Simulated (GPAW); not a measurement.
# STM contrast on OH/Ag(111)

What would a tunnelling microscope show on OH/Ag(111)?

Main program and level: GPAW 26.7.0; GPAW, PAW setups; slab in vacuum, relaxation, in the first sound run; inputs show where later runs differ.

## Step 1: The starting structure

The cell holds 6 atoms: 4 Ag, 1 O and 1 H. Cell: a = 2.892 Å, b = 2.892 Å, c = 25.354 Å, α = 90.0°, β = 90.0°, γ = 60.0°. Vacuum lies along c.

Coordinates:

```
Ag O H
1.0
     2.89207    0.00000    0.00000
     1.44603    2.50460    0.00000
     0.00000    0.00000   25.35408
Ag O H
4 1 1
Direct
  0.00000 0.00000 0.31553
  0.33333 0.33333 0.40867
  0.66667 0.66667 0.50180
  0.00000 0.00000 0.59494
  0.66667 0.66667 0.64582
  0.66667 0.66667 0.68447
```

## Step 2: Relaxing the atoms

The atoms are relaxed first, since the surface dipole, and with it the work function, follows the positions of the outer layers. The lowest 2 atoms are held at bulk positions and keep their forces.

The input, run.py:

```python
import json
import numpy as np
from ase import Atoms
from ase.constraints import FixAtoms
from ase.optimize import BFGS
from gpaw import GPAW, PW

slab = Atoms(
    ['Ag', 'Ag', 'Ag', 'Ag', 'O', 'H'],
    positions=[
        [0.00000, 0.00000, 8.00000],
        [1.44603, 0.83487, 10.36136],
        [2.89207, 1.66974, 12.72273],
        [0.00000, 0.00000, 15.08409],
        [2.89207, 1.66974, 16.37408],
        [2.89207, 1.66974, 17.35408]],
    cell=[[2.89207, 0.0, 0.0], [1.44603, 2.5046, 0.0], [0.0, 0.0, 25.35408]],
    pbc=[True, True, False])

slab.calc = GPAW(mode=PW(500), xc='PBE', kpts={'size': (12, 12, 1), 'gamma': True},
                 occupations={'name': 'fermi-dirac', 'width': 0.1}, nbands='160%',
                 convergence={'density': 1e-05}, maxiter=200,
                 poissonsolver={'dipolelayer': 'xy'},
                 symmetry={'tolerance': 1e-3, 'extra_ids': [1, 1, 0, 0, 0, 0]}, txt='slab.txt')
result = {}
slab.set_constraint(FixAtoms([0, 1]))
path = []
opt = BFGS(slab, maxstep=0.2)
opt.attach(lambda: path.append((slab.get_potential_energy(), slab.positions.tolist(), slab.get_forces().tolist())))
result['relaxed'] = bool(opt.run(fmax=0.03, steps=40))
result['path'] = path
energy = slab.get_potential_energy()
fermi = slab.calc.get_fermi_level()
v = slab.calc.get_electrostatic_potential().mean((0, 1)) - fermi
n = slab.calc.get_pseudo_density().mean((0, 1))
L = slab.cell[2, 2]
z = np.arange(len(v)) * L / len(v)
low, high = slab.positions[:, 2].min(), slab.positions[:, 2].max()
below, above = np.interp([low - 5.8, high + 5.8], z, v)
slopes = [np.interp(x, z, np.gradient(v, z)) for x in (low - 5.8, high + 5.8)]
eps = np.array([[slab.calc.get_eigenvalues(k, s) for k in range(len(slab.calc.get_ibz_k_points()))]
                for s in range(slab.calc.get_number_of_spins())]) - fermi
top, bottom = eps[eps < 0].max(), eps[eps > 0].min()
dipole = slab.get_dipole_moment()[2]
print(f'energy {energy:.4f} eV, Fermi level {fermi:.4f} eV, dipole {dipole:.5f} e A')
print(f'potential 5.8 A off the faces, from the Fermi level: lower {below:.4f} eV, upper {above:.4f} eV')
print(f'slope of the potential there: lower {slopes[0]:.5f}, upper {slopes[1]:.5f} eV/A')
print(f'nearest levels on the mesh: {top:.4f} and {bottom:.4f} eV')
print('magnetic moment', round(slab.get_magnetic_moment(), 3))
result.update(energy=energy, fermi=fermi, dipole=dipole, below=below, above=above, slopes=slopes, edges=[top, bottom],
              z=z.tolist(), v=v.tolist(), n=n.tolist(), positions=slab.positions.tolist(),
              forces=slab.get_forces(apply_constraint=False).tolist(), moments=slab.get_magnetic_moments().tolist())
json.dump(result, open('result.json', 'w'))
```

Run with:

```sh
> OMP_NUM_THREADS=1 OPENBLAS_NUM_THREADS=1 python run.py
```

The log of the run:

```text
Step          Energy          fmax
BFGS:    0      -19.469526        2.777809
BFGS:    1      -19.587334        2.021696
BFGS:    2      -19.681941        1.143731
BFGS:    3      -19.720138        0.361485
BFGS:    4      -19.725306        0.337268
BFGS:    5      -19.734571        0.336638
BFGS:    6      -19.740091        0.291725
BFGS:    7      -19.743168        0.173312
BFGS:    8      -19.744638        0.182213
BFGS:    9      -19.746064        0.204379
BFGS:   10      -19.749005        0.206393
BFGS:   11      -19.754362        0.232871
BFGS:   12      -19.760791        0.199025
BFGS:   13      -19.770350        0.088695
BFGS:   14      -19.756325        0.120234
BFGS:   15      -19.770983        0.070125
BFGS:   16      -19.762500        0.080690
BFGS:   17      -19.771700        0.053840
BFGS:   18      -19.766591        0.117400
BFGS:   19      -19.772445        0.013527
energy -19.7208 eV, Fermi level 0.8250 eV, dipole 0.03207 e A
potential 5.8 A off the faces, from the Fermi level: lower 4.4680 eV, upper 3.6543 eV
slope of the potential there: lower -0.00099, upper 0.00030 eV/A
nearest levels on the mesh: -0.0129 and 0.0066 eV
magnetic moment 0.0
```

Wall time 45 min (1 thread of Arm Neoverse V2, shared host); peak memory 0.3 GiB.

Step by step:

| step | energy less that of the first step (eV) | largest force (eV/Å) |
| --- | --- | --- |
| 1 | 0.0000 | 2.7778 |
| 2 | -0.1173 | 2.0217 |
| 3 | -0.2111 | 1.1437 |
| 4 | -0.2484 | 0.3615 |
| 5 | -0.2533 | 0.3373 |
| 6 | -0.2624 | 0.3366 |
| 7 | -0.2678 | 0.2917 |
| 8 | -0.2710 | 0.1733 |
| 9 | -0.2725 | 0.1822 |
| 10 | -0.2740 | 0.2044 |
| 11 | -0.2770 | 0.2064 |
| 12 | -0.2824 | 0.2329 |
| 13 | -0.2886 | 0.1990 |
| 14 | -0.2977 | 0.0887 |
| 15 | -0.2822 | 0.1202 |
| 16 | -0.2978 | 0.0701 |
| 17 | -0.2902 | 0.0807 |
| 18 | -0.2989 | 0.0538 |
| 19 | -0.2931 | 0.1174 |
| 20 | -0.2994 | 0.0135 |

The atoms that moved most (Å):

| atom | dx | dy | dz | length |
| --- | --- | --- | --- | --- |
| O5 | 0.000 | 0.000 | 0.332 | 0.332 |
| H6 | 0.000 | 0.000 | 0.326 | 0.326 |
| Ag4 | 0.000 | 0.000 | 0.070 | 0.070 |
| Ag3 | 0.000 | 0.000 | 0.057 | 0.057 |

The relaxed structure:

```xyz
6
Lattice="2.8921 0.0000 0.0000 1.4460 2.5046 0.0000 0.0000 0.0000 25.3541" Properties=species:S:1:pos:R:3
Ag    0.0000    0.0000    8.0000
Ag    1.4460    0.8349   10.3614
Ag    2.8921    1.6697   12.7799
Ag    0.0000    0.0000   15.1544
O     2.8921    1.6697   16.7063
H     2.8921    1.6697   17.6801
```

This step gave:

| Property | Result |
| --- | --- |
| dipole along the normal | 0.03207 e·Å |
| levels nearest the Fermi level on the mesh | -0.01285, 0.006620 eV from the Fermi level |
| upper work function | 3.654 eV |
| lower work function | 4.468 eV |

Table of electrostatic potential energy of an electron (without an applied field's), less the Fermi level, planar mean by z:

| z (Å) | electrostatic potential energy of an electron (without an applied field's), less the Fermi level, planar mean (eV) |
| --- | --- |
| 0.0 | 4.06 |
| 0.5 | 4.47 |
| 1.0 | 4.47 |
| 1.5 | 4.47 |
| 2.0 | 4.47 |
| 2.5 | 4.47 |
| 3.0 | 4.47 |
| 3.5 | 4.47 |
| 4.0 | 4.46 |
| 4.5 | 4.46 |
| 5.0 | 4.44 |
| 5.5 | 4.39 |
| 6.0 | 4.20 |
| 6.5 | 3.51 |
| 7.0 | 0.906 |
| 7.5 | -8.90 |
| 8.0 | -20.5 |
| 8.5 | -8.92 |
| 9.0 | 0.217 |
| 9.5 | -1.23 |
| 10.0 | -13.6 |
| 10.5 | -19.5 |
| 11.0 | -5.20 |
| 11.5 | 0.973 |
| 12.0 | -2.23 |
| 12.5 | -15.9 |
| 13.0 | -17.5 |
| 13.5 | -3.20 |
| 14.0 | 1.18 |
| 14.5 | -4.43 |
| 15.0 | -18.7 |
| 15.5 | -13.5 |
| 16.0 | -0.691 |
| 16.5 | -4.34 |
| 17.0 | -1.48 |
| 17.5 | 2.27 |
| 18.0 | 2.43 |
| 18.5 | 3.39 |
| 19.0 | 3.59 |
| 19.5 | 3.64 |
| 20.0 | 3.65 |
| 20.5 | 3.65 |
| 21.0 | 3.65 |
| 21.5 | 3.65 |
| 22.0 | 3.65 |
| 22.5 | 3.65 |
| 23.0 | 3.65 |
| 23.5 | 3.65 |
| 24.0 | 3.65 |
| 24.5 | 3.65 |
| 25.0 | 3.70 |

The pseudo valence density, planar mean oscillates, so the rows of the table below give means over windows of 2.35 Å about each position, cut where the curve ends. Its maxima inside the range that stand out by 2 % of the span (Å: e/Å³): 8.1: 2.50, 10.3: 2.56, 12.8: 2.57, 15.2: 2.53, 16.7: 1.01. Its minima: 9.2: 0.191, 11.6: 0.182, 13.9: 0.194, 16.0: 0.408.

Table of pseudo valence density, planar mean by z; means over each step:

z (Å), pseudo valence density, planar mean (e/Å³) and a bar:
```
     3.53       0.00 
     5.88       0.03 #
     8.23       0.99 ############################
    10.58       0.99 ############################
    12.93       0.99 ############################
    15.28       1.06 ##############################
    17.63       0.33 #########
    19.98       0.00 
    22.33       0.00
```

The relaxation lowered the energy of the cell by 0.299 eV (energies extrapolated to zero smearing; the optimiser's log prints free energies). The largest force left on a free atom is 0.014 eV/Å.

## Step 3: Plane waves, PBE

The work function is the vacuum plateau of the electrostatic potential less the Fermi level; a dipole layer lets the two faces have plateaus of their own.

This step: GPAW, PAW setups; slab in vacuum (GPAW 26.7.0).

Edit run.py of step 2 so:

```diff
@@ -3,4 +3,3 @@
 from ase import Atoms
-from ase.constraints import FixAtoms
-from ase.optimize import BFGS
+from ase.dft.stm import STM
 from gpaw import GPAW, PW
@@ -12,6 +11,6 @@
         [1.44603, 0.83487, 10.36136],
-        [2.89207, 1.66974, 12.72273],
-        [0.00000, 0.00000, 15.08409],
-        [2.89207, 1.66974, 16.37408],
-        [2.89207, 1.66974, 17.35408]],
+        [2.89207, 1.66974, 12.77986],
+        [-0.00000, 0.00000, 15.15442],
+        [2.89207, 1.66974, 16.70631],
+        [2.89207, 1.66974, 17.68006]],
     cell=[[2.89207, 0.0, 0.0], [1.44603, 2.5046, 0.0], [0.0, 0.0, 25.35408]],
@@ -23,10 +22,4 @@
                  poissonsolver={'dipolelayer': 'xy'},
-                 symmetry={'tolerance': 1e-3, 'extra_ids': [1, 1, 0, 0, 0, 0]}, txt='slab.txt')
+                 symmetry={'tolerance': 1e-3}, txt='slab.txt')
 result = {}
-slab.set_constraint(FixAtoms([0, 1]))
-path = []
-opt = BFGS(slab, maxstep=0.2)
-opt.attach(lambda: path.append((slab.get_potential_energy(), slab.positions.tolist(), slab.get_forces().tolist())))
-result['relaxed'] = bool(opt.run(fmax=0.03, steps=40))
-result['path'] = path
 energy = slab.get_potential_energy()
@@ -52,2 +45,16 @@
               forces=slab.get_forces(apply_constraint=False).tolist(), moments=slab.get_magnetic_moments().tolist())
+
+# Images need the states of the whole zone, up to time reversal
+slab.calc = slab.calc.fixed_density(symmetry={'point_group': False}, txt='states.txt', nbands='220%',
+                                    convergence={'bands': 'CBM+0.8'})
+stm = STM(slab)
+result['stm'] = []
+for bias in [-0.5, 0.5]:
+    height = high + 4.0
+    current = stm.get_averaged_current(bias, height)
+    x, y, h = stm.scan(bias, current)
+    i, f = divmod(height / L * stm.ldos.shape[2], 1)
+    I = abs((1 - f) * stm.ldos[:, :, int(i)] + f * stm.ldos[:, :, int(i) + 1])
+    print(f'bias {bias} V: mean current at 4.0 A {current:.4e}, corrugation {np.ptp(h):.4f} A')
+    result['stm'].append(dict(bias=bias, current=current, h=(h - high).tolist(), I=I.tolist()))
 json.dump(result, open('result.json', 'w'))
```

The log of the run:

```text
energy -19.7208 eV, Fermi level 0.8248 eV, dipole 0.03196 e A
potential 5.8 A off the faces, from the Fermi level: lower 4.4680 eV, upper 3.6551 eV
slope of the potential there: lower -0.00097, upper 0.00031 eV/A
nearest levels on the mesh: -0.0129 and 0.0066 eV
magnetic moment 0.0
bias -0.5 V: mean current at 4.0 A 3.2389e-07, corrugation 0.2524 A
bias 0.5 V: mean current at 4.0 A 1.0393e-07, corrugation 0.1788 A
```

Elapsed: 7 min, on 1 thread; peak memory 0.9 GiB.

This step gave:

```yaml
dipole_along_the_normal: 0.03196 e·Å
levels_nearest_the_fermi_level_on_the_mesh: -0.01288, 0.006595 eV from the Fermi level
upper_work_function: 3.655 eV
corrugation_minus_0p5: 0.2524 Å
corrugation_0p5: 0.1788 Å
```

The electrostatic potential energy of an electron (without an applied field's), less the Fermi level, planar mean oscillates, so the rows of the table below give means over windows of 2.35 Å about each position, cut where the curve ends. Its maxima inside the range that stand out by 2 % of the span (Å: eV): 9.2: 0.748, 11.6: 1.08, 14.0: 1.20, 16.2: 0.431, 17.4: 2.81. Its minima: 8.0: -20.6, 10.3: -20.8, 12.8: -20.7, 15.1: -20.2, 16.7: -7.74, 17.7: 1.36.

The electrostatic potential energy of an electron (without an applied field's), less the Fermi level, planar mean by z; means over each step:

z (Å), electrostatic potential energy of an electron (without an applied field's), less the Fermi level, planar mean (eV) and a bar from the least value:
```
     1.18        4.4 ##############################
     3.53        4.5 ##############################
     5.88        3.8 ############################
     8.23       -8.1 
    10.58       -8.2 
    12.93       -8.1 
    15.28       -8.0 #
    17.63        0.6 #####################
    19.98        3.6 ############################
    22.33        3.7 ############################
    24.68        3.7 ############################
```

Pseudo valence density, planar mean against z:

| z (Å) | pseudo valence density, planar mean (e/Å³) |
| --- | --- |
| 4.5 | 2.2e-4 |
| 5.0 | 7.7e-4 |
| 5.5 | 0.00268 |
| 6.0 | 0.00944 |
| 6.5 | 0.0366 |
| 7.0 | 0.165 |
| 7.5 | 0.868 |
| 8.0 | 2.46 |
| 8.5 | 0.904 |
| 9.0 | 0.227 |
| 9.5 | 0.303 |
| 10.0 | 1.39 |
| 10.5 | 2.30 |
| 11.0 | 0.574 |
| 11.5 | 0.187 |
| 12.0 | 0.361 |
| 12.5 | 1.74 |
| 13.0 | 2.00 |
| 13.5 | 0.435 |
| 14.0 | 0.200 |
| 14.5 | 0.543 |
| 15.0 | 2.25 |
| 15.5 | 1.46 |
| 16.0 | 0.413 |
| 16.5 | 0.860 |
| 17.0 | 0.678 |
| 17.5 | 0.240 |
| 18.0 | 0.0720 |
| 18.5 | 0.0138 |
| 19.0 | 0.00279 |
| 19.5 | 6.5e-4 |
| 20.0 | 1.7e-4 |

Tip height over the top atom over a1 and a2. Sample bias -0.5 V, constant current at the mean current 4.0 Å over the top atom.

Ten even steps from '_' (3.86 Å) to '@' (4.11 Å):
```
====**@@++++##**==**##++++@@**
%%**%%@@==**##========##**==@@
++####++++**==----------==**++
==++++++==++##--..****..--##++
++..::::..++##==--**%%**--==##
++==++==++==++**==--****--==**
++++++****++++++====--..--====
++==@@##++##@@==++**==----==**
++++@@**====**@@++++####==####
++==++##==__==##++==++++****++
==..++**++====++**++..==++==++
++++::==**##**##**==::++++@@@@
%%##++::++++@@@@++++::++##%%**
==**##++..==++==++==..++##**==
__==%%++==++++++++++++==++%%==
```
Columns: a1 from 0 to 0.933; rows upwards: a2 from 0 to 0.933.

Local density of states summed over the bias window over a1 and a2. Sample bias -0.5 V, constant height 4.0 Å over the top atom.

Ten even steps from '0' (2.02 × 1e-7 arbitrary) to '9' (3.87 × 1e-7 arbitrary):
```
556866875786686
878857755557758
699667555455576
566656754774576
635536855797558
656665675477457
766776675554555
768767867755557
668655686687578
656751576566776
536765567635656
665677677656688
896566886656986
579635666536975
058656677665685
```
Columns: a1 from 0 to 0.933; rows upwards: a2 from 0 to 0.933.

Tip height over the top atom over a1 and a2. Sample bias 0.5 V, constant current at the mean current 4.0 Å over the top atom.

Values in Å, 15 rows by 15 columns:
```
4.03 4.03 3.96 3.98 3.99 3.99 3.98 4.00 4.00 4.00 3.98 3.99 3.99 3.98 3.96
3.98 3.96 3.98 3.98 3.99 4.00 4.01 4.01 4.01 4.01 4.01 4.01 4.00 3.99 3.98
4.00 4.01 4.01 4.00 3.99 4.00 4.03 4.06 4.02 4.01 4.02 4.06 4.03 4.00 3.99
4.02 4.05 4.05 4.05 4.02 3.99 4.01 4.06 4.04 4.02 4.02 4.04 4.06 4.01 3.99
4.00 4.00 3.98 3.98 4.00 4.00 3.98 4.01 4.02 4.02 3.94 4.02 4.02 4.01 3.98
4.00 3.99 3.92 3.90 3.92 3.99 4.00 4.00 4.01 4.01 4.02 4.02 4.01 4.01 4.00
4.04 4.01 3.96 3.90 3.90 3.96 4.01 4.04 4.00 4.01 4.02 4.04 4.02 4.01 4.00
4.04 4.02 3.99 3.97 3.97 3.97 3.99 4.02 4.04 4.00 4.01 4.06 4.06 4.01 4.00
4.00 4.01 3.99 3.98 4.01 4.01 3.98 3.99 4.01 4.00 3.98 4.01 4.03 4.01 3.98
4.00 3.99 3.96 3.97 4.01 3.98 4.01 3.97 3.96 3.99 4.00 3.99 4.00 4.00 3.99
4.02 4.00 3.92 3.90 3.97 4.01 4.01 3.97 3.90 3.92 4.00 4.02 3.99 3.99 3.99
4.00 4.05 3.98 3.90 3.90 3.97 3.98 3.97 3.90 3.90 3.98 4.05 4.00 3.98 3.98
3.98 4.01 4.05 3.98 3.92 3.96 3.99 3.99 3.96 3.92 3.98 4.05 4.01 3.98 3.96
4.03 3.96 4.01 4.05 4.00 3.99 4.01 4.02 4.01 3.99 4.00 4.05 4.01 3.96 4.03
4.08 4.03 3.98 4.00 4.02 4.00 4.00 4.04 4.04 4.00 4.00 4.02 4.00 3.98 4.03
```
Columns: a1 from 0 to 0.933; rows upwards: a2 from 0 to 0.933.

Local density of states summed over the bias window over a1 and a2. Sample bias 0.5 V, constant height 4.0 Å over the top atom.

Ten even steps from '0' (0.87 × 1e-7 arbitrary) to '9' (1.18 × 1e-7 arbitrary):
```
664444455544444
434445666666544
566545797679754
688864698668964
554455467636764
542024556666665
862112685678765
874343478569965
564355346546764
542354532454554
652145541256444
584013331048544
468422442248644
636854676458636
764565588556546
```
Columns: a1 from 0 to 0.933; rows upwards: a2 from 0 to 0.933.

Force by atom:

| atom | x (eV/Å) | y (eV/Å) | z (eV/Å) | size |
| --- | --- | --- | --- | --- |
| Ag1 | 0.000 | 0.000 | -0.143 | 0.143 |
| Ag2 | 0.000 | 0.000 | 0.158 | 0.158 |
| Ag3 | 0.000 | 0.000 | -0.001 | 0.001 |
| Ag4 | 0.000 | 0.000 | -0.003 | 0.003 |
| O5 | 0.000 | 0.000 | -0.013 | 0.013 |
| H6 | 0.000 | 0.000 | -0.001 | 0.001 |

The potential is flat to 9.7e-4 eV/Å where it is read, so the vacuum is wide enough.

## Step 4: Results

```yaml
work_function_upper_and_lower_face: 3.655 and 4.468 eV
dipole_along_the_normal: 0.0320 e Å
corrugation_at_minus_0p5_v: 0.252 Å as printed, 0.039 Å or less without short-wave noise
corrugation_at_0p5_v: 0.179 Å as printed, 0.070 Å or less without short-wave noise
```

At -0.5 V and 0.5 V GPAW's map carries short-wave noise, which can't be real at this height: without waves under 1.5 Å it spans 0.039 Å against 0.25 Å printed and 0.070 Å against 0.18 Å printed. The reading below uses the filtered value, which may still be too high. The corrugation at constant current is largest at 0.5 V, where the tip height varies by 0.070 Å over the cell. Negative sample bias images filled states, positive bias empty ones. The two faces differ by 0.81 eV, the step that the slab's dipole makes (e p/(ε0 A) gives 0.80 eV), so the dipole layer is needed. The images are of Tersoff-Hamann type: an s-wave tip, no tip-sample forces, heights closer than in a microscope. The cell of 7.24 Å² holds one OH, started on one chosen site; other sites and coverages weren't tried. The in-plane lattice was kept as typed, which isn't the functional's own and leaves some strain; spin-orbit coupling and temperature are left out.

[Logs are printed without paths, hosts, clocks, repeated set-up lines and the standing remarks that a program may print on its own settings, such as how far it seeks lower states.]

[Hosts, paths, dates, database ids (printed as entryN), source tags and the programs' standing remarks are cut or masked in the printed files.]
